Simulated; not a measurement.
## Is CaAlAg in the AlB2 type a stable metal?

Question: is the lattice of CaAlAg in the AlB2 type stable, and if so, what are its coupling constant and resistivity?

Calculated with an electronic-structure code; DFT PBE, scalar-relativistic, plane waves, PAW; PAW set soft_1.

The structure was built from a prototype and need not be the compound's stable phase.

**1. The structure**

It takes space group P-6m2 (No. 187, hexagonal). Conventional cell: a = 4.394 Å, b = 4.394 Å, c = 4.614 Å, α = 90.00°, β = 90.00°, γ = 120.00°. Ca has 6 Ag at 3.43 Å and 6 Al at 3.43 Å nearest. Al has 3 Ag at 2.54 Å and 6 Ca at 3.43 Å nearest. Nearest to Ag lie 3 Al at 2.54 Å and 6 Ca at 3.43 Å. Farther neighbours are not listed.

Structure file:

```cif
data_structure
_symmetry_space_group_name_H-M 'P 1'
_symmetry_Int_Tables_number 1
_cell_length_a 4.3941
_cell_length_b 4.3941
_cell_length_c 4.6138
_cell_angle_alpha 90.000
_cell_angle_beta 90.000
_cell_angle_gamma 120.000
_cell_volume 77.15
loop_
_atom_site_label
_atom_site_type_symbol
_atom_site_fract_x
_atom_site_fract_y
_atom_site_fract_z
_atom_site_occupancy
Ca1 Ca 0.00000 0.00000 0.00000 1
Al2 Al 0.33333 0.66667 0.50000 1
Ag3 Ag 0.66667 0.33333 0.50000 1
```

**2. Relaxing cell and atoms**

Lattice constant and positions set the bands and the force constants, so the cell is relaxed first.

Contents of input.yaml:

```yaml
crystal:
  lattice:
    - [4.39407, 0.0, 0.0]
    - [-2.19703, 3.80538, 0.0]
    - [0.0, 0.0, 4.61377]
  atoms:
    - { symbol: Ca, position: [0.0, 0.0, 0.0] }
    - { symbol: Al, position: [0.33333333, 0.66666667, 0.5] }
    - { symbol: Ag, position: [0.66666667, 0.33333333, 0.5] }
kpoints:
  mp_grid: { grid: [9, 9, 6] }
hamiltonian:
  xc: pbe
  pseudopotentials: { kind: paw, paw: { folder: soft_1 } }
scf:
  occupations: { method: gaussian, width: 0.1 }
output:
  forces: true
  stress: true
  eigenvalues: true
relax:
  adjacent_minimum: "off"
  f_tol: 0.005
  max_steps: 80
  cell: { stress_tol: 0.05 }
```

Command:

```sh
$ dft run input.yaml --threads 4 --pin off --max-ram 12288MiB --backend cpu --events-out ev --progress --plain --runs-dir out
```

Numbers of over 12 decimals in the logs are rounded to 6 here.

The program printed:

```text
Engine: dft, aarch64-unknown-linux-gnu
Pseudopotentials: kind: paw
Pseudopotential: Ca, paw, valence charge 10, recommended cutoff 420 eV (normal), soft_1/Ca.paw
Pseudopotential: Al, paw, valence charge 3, recommended cutoff 420 eV (normal), soft_1/Al.paw
Pseudopotential: Ag, paw, valence charge 19, recommended cutoff 420 eV (normal), soft_1/Ag.paw
Functional definition: PBE
  parameter kappa = 0.804
  parameter beta = 0.066725
  exchange = pbe_x(kappa = kappa, mu = beta*pi^2/3)
  correlation = pbe_c(beta = beta)
Crystal: 3 atoms, lattice volume = 77.147 Å³
Basis set: ecut = 420 eV, 1533 PW (Γ), exchange–correlation on 60×60×64 points (8 copies of the dense FFT grid, shifted against one another)
Bands: 20, of which v1, the nominal top of the filled ones, is band 16 counted from 1 (15 counted from 0)
Symmetry: 12 space group operations
Space group: P-6m2 (ITA 187), of the structure as read, at distance tolerance 4.3e-5 Å
k-points: 48 of 486 (time reversal used)
Non-local potential: Ca, projectors of the file, l = 0: 3, l = 1: 2, l = 2: 2
Non-local potential: Al, projectors of the file, l = 0: 2, l = 1: 2, l = 2: 1
Non-local potential: Ag, projectors of the file, l = 0: 3, l = 1: 2, l = 2: 2, l = 3: 1
PAW form: soft (Blöchl's): semilocal exchange-correlation on the pseudo side does not see the compensation charge
PAW one-centre angular grid: Ca, 110 points (default); XC on 64 Gauss nodes
PAW one-centre angular grid: Al, 110 points (default); XC on 64 Gauss nodes
PAW one-centre angular grid: Ag, 590 points (default); XC on 64 Gauss nodes
Initial density: superposition of atomic densities (chi_scale 0.1, normalization cell, long waves kept (reshape's long-wave potential 0.00 eV rms))
Initial wavefunctions: pseudopotential atomic-orbital guess
Functional: x = pbe(κ = 0.804, μ = 0.219515), c = pbe(β = 0.066725)
SCF iter   1: F=—  HF=-9949.748095 eV  |F-HF|=—  |Δ(HF+E_count)|=         —  Δρ=1.52e-1  dr2=2.78e1  ethr=3.10e-3  ⟨swp⟩=6.8  Hψ=5290  notcnv=0
preconditioner: auto → Kerker (q_TF=auto, 2.356 Å⁻¹)  [metal: Δε(μ)=0.008 eV  Ē_g=3.752 eV  σ=0.100 eV  W_gap=0.04  n_scr=20 (ndim 8)  ℏωp=16.9 eV  f_vac=0.000  D(μ)=2.65/eV (n_scr^D=20)]
SCF iter   2: F=—  HF=-9946.528506 eV  |F-HF|=—  |Δ(HF+E_count)|=    3.22e0  Δρ=5.31e-2  dr2=4.20e0  ethr=3.10e-3  ⟨swp⟩=3.0  Hψ=2434  notcnv=0  defer=8
SCF iter   3: F=—  HF=-9945.815416 eV  |F-HF|=—  |Δ(HF+E_count)|=   7.13e-1  Δρ=1.93e-2  dr2=6.96e-1  ethr=3.10e-3  ⟨swp⟩=2.1  Hψ=1851  notcnv=0  defer=10
SCF iter   4: F=—  HF=-9945.635052 eV  |F-HF|=—  |Δ(HF+E_count)|=   1.80e-1  Δρ=2.86e-3  dr2=1.23e-2  ethr=2.17e-3  ⟨swp⟩=2.6  Hψ=1707  notcnv=0  defer=10
SCF iter   5: F=—  HF=-9945.632217 eV  |F-HF|=—  |Δ(HF+E_count)|=   2.84e-3  Δρ=8.75e-4  dr2=5.78e-4  ethr=3.83e-5  ⟨swp⟩=2.1  Hψ=1474  notcnv=0  defer=9
SCF iter   6: F=—  HF=-9945.632205 eV  |F-HF|=—  |Δ(HF+E_count)|=   1.15e-5  Δρ=2.73e-4  dr2=5.85e-5  ethr=1.80e-6  ⟨swp⟩=2.5  Hψ=1738  notcnv=0  defer=9
SCF iter   7: F=—  HF=-9945.632202 eV  |F-HF|=—  |Δ(HF+E_count)|=   3.48e-6  Δρ=9.12e-5  dr2=1.34e-5  ethr=1.83e-7  ⟨swp⟩=2.5  Hψ=1454  notcnv=0  defer=9
SCF iter   8: F=—  HF=-9945.632200 eV  |F-HF|=—  |Δ(HF+E_count)|=   1.94e-6  Δρ=1.80e-5  dr2=4.59e-7  ethr=4.19e-8  ⟨swp⟩=2.0  Hψ=1147  notcnv=0  defer=9
SCF iter   9: F=-9945.632200 eV  HF=-9945.632200 eV  |F-HF|=1.76e-9  |Δ(HF+E_count)|=   2.76e-8  Δρ=3.21e-6  dr2=8.81e-9  ethr=3.13e-10  ⟨swp⟩=7.9  Hψ=4875  notcnv=0
SCF 1 converged in 9 iterations: F = -9945.632200 eV  dr2 = 8.81e-9
  greatest PAW one-centre occupation: 1.002 electrons in one spin orbital (limit 2), on the Ag atom at site 2 (counted from 0), in its partial waves of l = 0
relax step   1: F+E_penalty+E_count = -9945.63219996 eV  Δ(F+E_penalty+E_count) = +0.000e0 eV  max|allowed force component| = 2.621e-17 eV/Å  Δτ_max = 0.0000 Å  P = -0.539 GPa  Ω = 77.147 Å³  (9 SCF iters, dr2 threshold 1.00e-7 eV, accepted)
Crystal: 3 atoms, lattice volume = 75.082 Å³
Basis set: ecut = 420 eV, 1497 PW (Γ), exchange–correlation on 60×60×64 points (8 copies of the dense FFT grid, shifted against one another)
Initial density: handed on by an earlier stage of this run
Initial wavefunctions: those handed on with the density
iter 1 solved again at ethr=3.68e-5 eV; its pass at ethr=3.10e-3 eV (dr2=1.18e-2 eV) is discarded
SCF iter   1: F=—  HF=-9945.715969 eV  |F-HF|=—  |Δ(HF+E_count)|=         —  Δρ=2.94e-3  dr2=1.18e-2  ethr=3.68e-5  ⟨swp⟩=2.0  Hψ=5582  notcnv=0
preconditioner: auto → Kerker (q_TF=auto, 2.367 Å⁻¹)  [metal: Δε(μ)=0.016 eV  Ē_g=6.413 eV  σ=0.100 eV  W_gap=0.09  n_scr=20 (ndim 8)  ℏωp=17.1 eV  f_vac=0.000  D(μ)=1.79/eV (n_scr^D=8)]
SCF iter   2: F=—  HF=-9945.713689 eV  |F-HF|=—  |Δ(HF+E_count)|=   2.28e-3  Δρ=1.52e-3  dr2=2.78e-3  ethr=3.68e-5  ⟨swp⟩=2.2  Hψ=1230  notcnv=0
SCF iter   3: F=—  HF=-9945.713053 eV  |F-HF|=—  |Δ(HF+E_count)|=   6.36e-4  Δρ=6.31e-4  dr2=6.69e-4  ethr=8.69e-6  ⟨swp⟩=2.1  Hψ=1127  notcnv=0
SCF iter   4: F=—  HF=-9945.712888 eV  |F-HF|=—  |Δ(HF+E_count)|=   1.65e-4  Δρ=1.81e-4  dr2=2.99e-5  ethr=2.09e-6  ⟨swp⟩=2.0  Hψ=1276  notcnv=0
SCF iter   5: F=—  HF=-9945.712878 eV  |F-HF|=—  |Δ(HF+E_count)|=   9.87e-6  Δρ=4.61e-5  dr2=1.87e-6  ethr=9.35e-8  ⟨swp⟩=2.1  Hψ=1352  notcnv=0
SCF iter   6: F=-9945.712878 eV  HF=-9945.712878 eV  |F-HF|=1.17e-8  |Δ(HF+E_count)|=   1.49e-7  Δρ=8.99e-6  dr2=7.77e-8  ethr=9.37e-10  ⟨swp⟩=6.0  Hψ=4106  notcnv=0
SCF 2 converged in 6 iterations: F = -9945.712878 eV  dr2 = 7.77e-8
relax step   2: F+E_penalty+E_count = -9945.71287825 eV  Δ(F+E_penalty+E_count) = -8.068e-2 eV  max|allowed force component| = 4.086e-17 eV/Å  Δτ_max = 0.0000 Å  P = -0.247 GPa  Ω = 75.082 Å³  energy of the carried Pulay correction = +2.959e-4 eV  (6 SCF iters, dr2 threshold 3.00e-7 eV, accepted)
Crystal: 3 atoms, lattice volume = 73.266 Å³
Basis set: ecut = 420 eV, 1435 PW (Γ), exchange–correlation on 60×60×64 points (8 copies of the dense FFT grid, shifted against one another)
iter 1 solved again at ethr=3.63e-5 eV; its pass at ethr=3.10e-3 eV (dr2=1.16e-2 eV) is discarded
SCF iter   1: F=—  HF=-9945.782878 eV  |F-HF|=—  |Δ(HF+E_count)|=         —  Δρ=3.10e-3  dr2=1.17e-2  ethr=3.63e-5  ⟨swp⟩=2.0  Hψ=5585  notcnv=0
preconditioner: auto → Kerker (q_TF=auto, 2.376 Å⁻¹)  [metal: Δε(μ)=0.055 eV  Ē_g=6.438 eV  σ=0.100 eV  W_gap=0.29  n_scr=20 (ndim 8)  ℏωp=17.4 eV  f_vac=0.000  D(μ)=1.82/eV (n_scr^D=8)]
SCF iter   2: F=—  HF=-9945.780699 eV  |F-HF|=—  |Δ(HF+E_count)|=   2.18e-3  Δρ=1.76e-3  dr2=3.66e-3  ethr=3.63e-5  ⟨swp⟩=2.1  Hψ=1307  notcnv=0
SCF iter   3: F=—  HF=-9945.779766 eV  |F-HF|=—  |Δ(HF+E_count)|=   9.34e-4  Δρ=7.31e-4  dr2=7.52e-4  ethr=1.14e-5  ⟨swp⟩=2.5  Hψ=1402  notcnv=0
SCF iter   4: F=—  HF=-9945.779543 eV  |F-HF|=—  |Δ(HF+E_count)|=   2.22e-4  Δρ=1.96e-4  dr2=3.78e-5  ethr=2.35e-6  ⟨swp⟩=2.0  Hψ=1327  notcnv=0
SCF iter   5: F=—  HF=-9945.779529 eV  |F-HF|=—  |Δ(HF+E_count)|=   1.48e-5  Δρ=5.41e-5  dr2=2.76e-6  ethr=1.18e-7  ⟨swp⟩=2.2  Hψ=1270  notcnv=0
SCF iter   6: F=-9945.779529 eV  HF=-9945.779529 eV  |F-HF|=2.00e-8  |Δ(HF+E_count)|=   4.14e-7  Δρ=1.37e-5  dr2=1.97e-7  ethr=9.37e-10  ⟨swp⟩=3.7  Hψ=4006  notcnv=0
SCF 3 converged in 6 iterations: F = -9945.779529 eV  dr2 = 1.97e-7
relax step   3: F+E_penalty+E_count = -9945.77952912 eV  Δ(F+E_penalty+E_count) = -6.665e-2 eV  max|allowed force component| = 3.007e-17 eV/Å  Δτ_max = 0.0000 Å  P = -0.155 GPa  Ω = 73.266 Å³  energy of the carried Pulay correction = +5.538e-4 eV  (6 SCF iters, dr2 threshold 3.00e-7 eV, accepted)
[...]
relax step   4: F+E_penalty+E_count = -9945.84512710 eV  Δ(F+E_penalty+E_count) = -6.560e-2 eV  max|allowed force component| = 1.850e-17 eV/Å  Δτ_max = 0.0000 Å  P = -0.085 GPa  Ω = 71.511 Å³  energy of the carried Pulay correction = +8.089e-4 eV  (6 SCF iters, dr2 threshold 3.00e-7 eV, accepted)
[...]
relax step   5: F+E_penalty+E_count = -9945.86166716 eV  Δ(F+E_penalty+E_count) = -1.654e-2 eV  max|allowed force component| = 2.621e-17 eV/Å  Δτ_max = 0.0000 Å  P = +0.258 GPa  Ω = 69.547 Å³  energy of the carried Pulay correction = +1.116e-3 eV  (6 SCF iters, dr2 threshold 3.00e-7 eV, accepted)
[...]
relax step   6: F+E_penalty+E_count = -9945.86250617 eV  Δ(F+E_penalty+E_count) = -8.390e-4 eV  max|allowed force component| = 2.621e-17 eV/Å  Δτ_max = 0.0000 Å  P = -0.417 GPa  Ω = 70.652 Å³  energy of the carried Pulay correction = +9.043e-4 eV  (6 SCF iters, dr2 threshold 3.00e-7 eV, accepted)
[...]
relax step   7: F+E_penalty+E_count = -9945.86386335 eV  Δ(F+E_penalty+E_count) = -1.357e-3 eV  max|allowed force component| = 7.093e-17 eV/Å  Δτ_max = 0.0000 Å  P = +0.040 GPa  Ω = 70.250 Å³  energy of the carried Pulay correction = +9.989e-4 eV  (5 SCF iters, dr2 threshold 3.00e-7 eV, accepted)
[...]
relax step   8: F+E_penalty+E_count = -9945.86390324 eV  Δ(F+E_penalty+E_count) = -3.989e-5 eV  max|allowed force component| = 1.927e-17 eV/Å  Δτ_max = 0.0000 Å  P = -0.002 GPa  Ω = 70.264 Å³  energy of the carried Pulay correction = +9.935e-4 eV  (4 SCF iters, dr2 threshold 1.62e-8 eV, accepted)
Basis set: ecut = 420 eV, 1375 PW (Γ), exchange–correlation on 64×64×54 points (8 copies of the dense FFT grid, shifted against one another)
Initial wavefunctions: pseudopotential atomic-orbital guess (no wavefunctions were taken with the density)
iter 1 solved again at ethr=5.62e-7 eV; its pass at ethr=3.10e-3 eV (dr2=1.80e-4 eV) is discarded
SCF iter   1: F=—  HF=-9945.863973 eV  |F-HF|=—  |Δ(HF+E_count)|=         —  Δρ=1.51e-4  dr2=1.55e-6  ethr=5.62e-7  ⟨swp⟩=3.0  Hψ=7321  notcnv=0
preconditioner: auto → Kerker (q_TF=auto, 2.393 Å⁻¹)  [metal: Δε(μ)=0.071 eV  Ē_g=6.493 eV  σ=0.100 eV  W_gap=0.38  n_scr=20 (ndim 8)  ℏωp=17.7 eV  f_vac=0.000  D(μ)=1.96/eV (n_scr^D=8)]
SCF iter   2: F=—  HF=-9945.863992 eV  |F-HF|=—  |Δ(HF+E_count)|=   1.85e-5  Δρ=7.99e-5  dr2=5.54e-7  ethr=4.84e-9  ⟨swp⟩=2.0  Hψ=1346  notcnv=0
SCF iter   3: F=—  HF=-9945.863999 eV  |F-HF|=—  |Δ(HF+E_count)|=   7.00e-6  Δρ=1.56e-5  dr2=6.91e-8  ethr=1.73e-9  ⟨swp⟩=2.0  Hψ=1601  notcnv=0
SCF iter   4: F=—  HF=-9945.863999 eV  |F-HF|=—  |Δ(HF+E_count)|=   8.65e-8  Δρ=2.03e-6  dr2=1.29e-9  ethr=2.16e-10  ⟨swp⟩=2.0  Hψ=1638  notcnv=0
SCF iter   5: F=—  HF=-9945.863999 eV  |F-HF|=—  |Δ(HF+E_count)|=   2.35e-9  Δρ=2.73e-7  dr2=4.92e-11  ethr=4.03e-12  ⟨swp⟩=2.0  Hψ=1722  notcnv=0
SCF iter   6: F=-9945.863999 eV  HF=-9945.863999 eV  |F-HF|=1.09e-11  |Δ(HF+E_count)|=  5.09e-11  Δρ=8.44e-8  dr2=1.09e-11  ethr=1.00e-12  ⟨swp⟩=5.0  Hψ=3829  notcnv=0
SCF 9 converged in 6 iterations: F = -9945.863999 eV  dr2 = 1.09e-11
relax step   9: F+E_penalty+E_count = -9945.86399907 eV  Δ(F+E_penalty+E_count) = -9.583e-5 eV  max|allowed force component| = 1.850e-17 eV/Å  Δτ_max = 0.0000 Å  P = -0.006 GPa  Ω = 70.264 Å³  stress off target by 3.09e-2 GPa  SCF on the basis re-selected at this cell (its energy is not comparable with the rows above)  (6 SCF iters)
basis re-selected at this cell: Δ(F+E_penalty+E_count) = -9.583e-5 eV, ΔP = -0.005 GPa vs the last step (what re-selecting the basis moved, of the pressure what is left beyond the Pulay correction that the steps carried, after the strain that the cell walked since its last selection, with what the two solves' SCF thresholds leave and, on support functions, any second-order correction that the steps lacked; it is no measure of the basis error at this ecutwfc). The dense FFT grid was sized anew with the basis: this SCF ran on 32×32×27 points, the steps before it on 30×30×32, so part of this shift can come from that change (see relax.cell in the input reference). [rest of the remark cut]
SCF converged after 6 iterations
Free energy (F): -9945.863999 eV
Harris-Foulkes:  -9945.863999 eV  (|F-HF|=1.09e-11)
Internal energy: -9945.854212 eV  (E = F + TS)
E sigma→0 (E₀):  -9945.859106 eV
Entropy (-TS):   -0.009787 eV (-3.262 meV/atom)
Fermi energy:    8.748581 eV
--- Per-component energies (eV) ---
  E_band       = -518.384401
  E_kinetic    = 741.628613
  E_local      = -4056.685941  (includes V_loc(G=0)·N_el)
  E_nonlocal   = 130.993076
  E_hartree    = 1814.310910
  E_xc         = -323.952025
  E_vxc        = -388.311557  (∫ρ·V_xc dr)
  E_paw        = -5289.110637  (= ΣΔE_a)
  E_vpaw       = -574.630838  (= ΣTr[D̂ρ^β])
  E_aug_tail   = 0.000365  (compensation charges beyond the density's cutoff)
  E_ewald      = -2963.038573
  E_smearing   = -0.009787  (= −TS)
  E_closure    = 0.000000  (closes the sum)
  Σ components = -9945.863999   (vs F -9945.863999, Δ=0.00e0)
--- Forces (eV/Å), atoms counted from 1 ---
  atom   1  Ca     0.00000000    -0.00000000     0.00000000
  atom   2  Al     0.00000000     0.00000000     0.00000000
  atom   3  Ag    -0.00000000     0.00000000    -0.00000000
  max |Σ_I F_I| component: 2.78e-17 eV/Å
--- Stress (GPa, compression-positive) ---
        0.005763       0.000000      -0.000000
        0.000000       0.005763       0.000000
       -0.000000       0.000000      -0.030890
  P = ⅓ Tr σ = -0.0065 GPa (-0.065 kbar)
--- Band table (eV; the first three rows and the last of 48) ---
  k-point 0: bands = [... 12 lower, 4.1900, 4.1900, 9.3130, 9.3130, 10.1812, 11.6991, 11.8574, 12.8170]
  k-point 1: bands = [... 12 lower, 4.1302, 4.1302, 9.3091, 9.6112, 9.6112, 11.3183, 11.7873, 11.7873]
  k-point 2: bands = [... 12 lower, 4.0124, 4.4347, 7.2536, 10.4440, 10.4440, 11.1159, 11.1159, 12.2265]
  k-point 47: bands = [... 12 lower, 4.0773, 5.6336, 6.5453, 7.9271, 8.1105, 9.0397, 11.9145, 13.1199]
--- Relaxed structure (8 steps of the walk, 8 accepted, 1 SCFs on fresh bases) ---
  F+E_penalty+E_count = -9945.86399907 eV   max|allowed force component| = 1.850e-17 eV/Å   (the final SCF, on the basis selected at the relaxed cell)
  cell:  # Å, volume = 70.2639 Å³
    - [4.635374, -3.0452780310090767e-6, 0.0]
    - [-2.317684, 4.014353, 0.0]
    - [0.0, 0.0, 3.776002]
  atoms:
    - { symbol: Ca, position: [0, 0, 0.0] }
    - { symbol: Al, position: [0.333333, 0.666667, 0.500000] }
    - { symbol: Ag, position: [0.666667, 0.333333, 0.500000] }
```

Elapsed: 22 s, on 4 threads of Arm Neoverse V1, shared host; peak memory 0.45 GiB; 79 s of CPU time.

Relaxation path:

```csv
step,energy less that of the first step (eV),largest force component (eV/Å),pressure (GPa),volume (Å³)
1,0.0000,0.0000,-0.54,77.15
2,-0.0807,0.0000,-0.25,75.08
3,-0.1473,0.0000,-0.15,73.27
4,-0.2129,0.0000,-0.09,71.51
5,-0.2295,0.0000,0.26,69.55
6,-0.2303,0.0000,-0.42,70.65
7,-0.2317,0.0000,0.04,70.25
8,-0.2317,0.0000,0.00,70.26
9*,-0.2318,0.0000,-0.01,70.26
```

Relaxation steps marked * repeat the geometry before them on a plane-wave basis chosen anew for their cell, so energy and pressure can jump there.

Forces are held to the 12 operations that the run works with; a distortion that breaks them can't arise in this run.

```csv
cell as run,before,after,change
a (Å),4.394,4.635,+5.5 %
b (Å),4.394,4.635,+5.5 %
c (Å),4.614,3.776,-18.2 %
volume (Å³/atom),25.72,23.42,-8.9 %
```

Final coordinates:

```xyz
3
Lattice="4.6354 0.0000 0.0000 -2.3177 4.0144 0.0000 0.0000 0.0000 3.7760" Properties=species:S:1:pos:R:3 pbc="T T T"
Ca    0.0000    0.0000    0.0000
Al    0.0000    2.6762    1.8880
Ag    2.3177    1.3381    1.8880
```

This step gave:

- pressure: -0.006455 GPa
- volume per atom: 23.42 Å³/atom
- metallic on mesh: yes
- gap on the k-mesh: 0 eV

The largest force is now zero by symmetry and the largest stress component 0.031 GPa.

**3. Relaxation**

The relaxation is repeated from the new cell as a check.

input.yaml, the sections that differ from step 2:

```yaml
crystal:
  lattice:
    - [4.6353737588, -3.0453e-06, 0.0]
    - [-2.3176842421, 4.0143529538, 0.0]
    - [0.0, 0.0, 3.7760023828]
  atoms:
    - { symbol: Ca, position: [0.0, 0.0, 0.0] }
    - { symbol: Al, position: [0.3333333333, 0.6666666667, 0.5] }
    - { symbol: Ag, position: [0.6666666667, 0.3333333333, 0.5] }
kpoints:
  mp_grid: { grid: [9, 9, 8] }
# hamiltonian, scf, output, relax: as in step 2
```

The program printed:

```text
[the first part of the log is left out]
  E_vxc        = -388.406462  (∫ρ·V_xc dr)
  E_paw        = -5289.093457  (= ΣΔE_a)
  E_vpaw       = -574.560044  (= ΣTr[D̂ρ^β])
  E_aug_tail   = 0.000363  (compensation charges beyond the density's cutoff)
  E_ewald      = -2976.162033
  E_smearing   = -0.007590  (= −TS)
  E_closure    = 0.000000  (closes the sum)
  Σ components = -9945.862257   (vs F -9945.862257, Δ=0.00e0)
[...]
--- Stress (GPa, compression-positive) ---
       -0.034523      -0.000000       0.000000
       -0.000000      -0.034523       0.000000
        0.000000       0.000000      -0.005285
  P = ⅓ Tr σ = -0.0248 GPa (-0.248 kbar)
--- Band table (eV; the first three rows and the last of 60) ---
[...]
--- Relaxed structure (5 steps of the walk, 5 accepted, 1 SCFs on fresh bases) ---
[...]
cell:  # Å, volume = 69.1617 Å³
    - [4.696694, -3.085581423075353e-6, 0.0]
    - [-2.348344, 4.067458, 0.0]
    - [0.0, 0.0, 3.620347]
  atoms:
    - { symbol: Ca, position: [0, 0, 0.0] }
    - { symbol: Al, position: [0.333333, 0.666667, 0.500000] }
    - { symbol: Ag, position: [0.666667, 0.333333, 0.500000] }
```

The job ended after 17 s (4 threads; peak memory 0.45 GiB; 60 s of CPU time).

The steps of the relaxation:

```csv
step,energy less that of the first step (eV),largest force component (eV/Å),pressure (GPa),volume (Å³)
1,0.0000,0.0000,0.01,70.26
2,-0.0018,0.0000,-0.02,70.10
3,-0.0039,0.0000,0.10,69.31
4,-0.0041,0.0000,-0.13,69.42
5,-0.0042,0.0000,-0.02,69.16
6,-0.0041,0.0000,-0.02,69.16
```

The log counts 1 steps on a newly chosen plane-wave basis, not all of them marked here; energy and pressure can jump at such steps.

```csv
"conventional cell, symmetrised",before,after,change
a (Å),4.635,4.697,+1.3 %
b (Å),4.635,4.697,+1.3 %
c (Å),3.776,3.620,-4.1 %
volume (Å³/atom),23.42,23.05,-1.6 %
```

Final coordinates:

```
Ca Al Ag
1.0
     4.69669    0.00000    0.00000
    -2.34834    4.06746    0.00000
     0.00000    0.00000    3.62035
Ca Al Ag
1 1 1
Direct
  0.00000 0.00000 0.00000
  0.33333 0.66667 0.50000
  0.66667 0.33333 0.50000
```

Numbers from this step:

- pressure: -0.02478 GPa
- volume per atom: 23.05 Å³/atom

The largest force is now zero by symmetry and the largest stress component 0.035 GPa.

[end of part 1 of 3]

[Logs are printed without paths, hosts, clocks, repeated set-up lines and the standing remarks that a program may print on its own settings, such as how far it seeks lower states.]

[Hosts, paths, dates, database ids (printed as entryN), source tags and the programs' standing remarks are cut or masked in the printed files.]
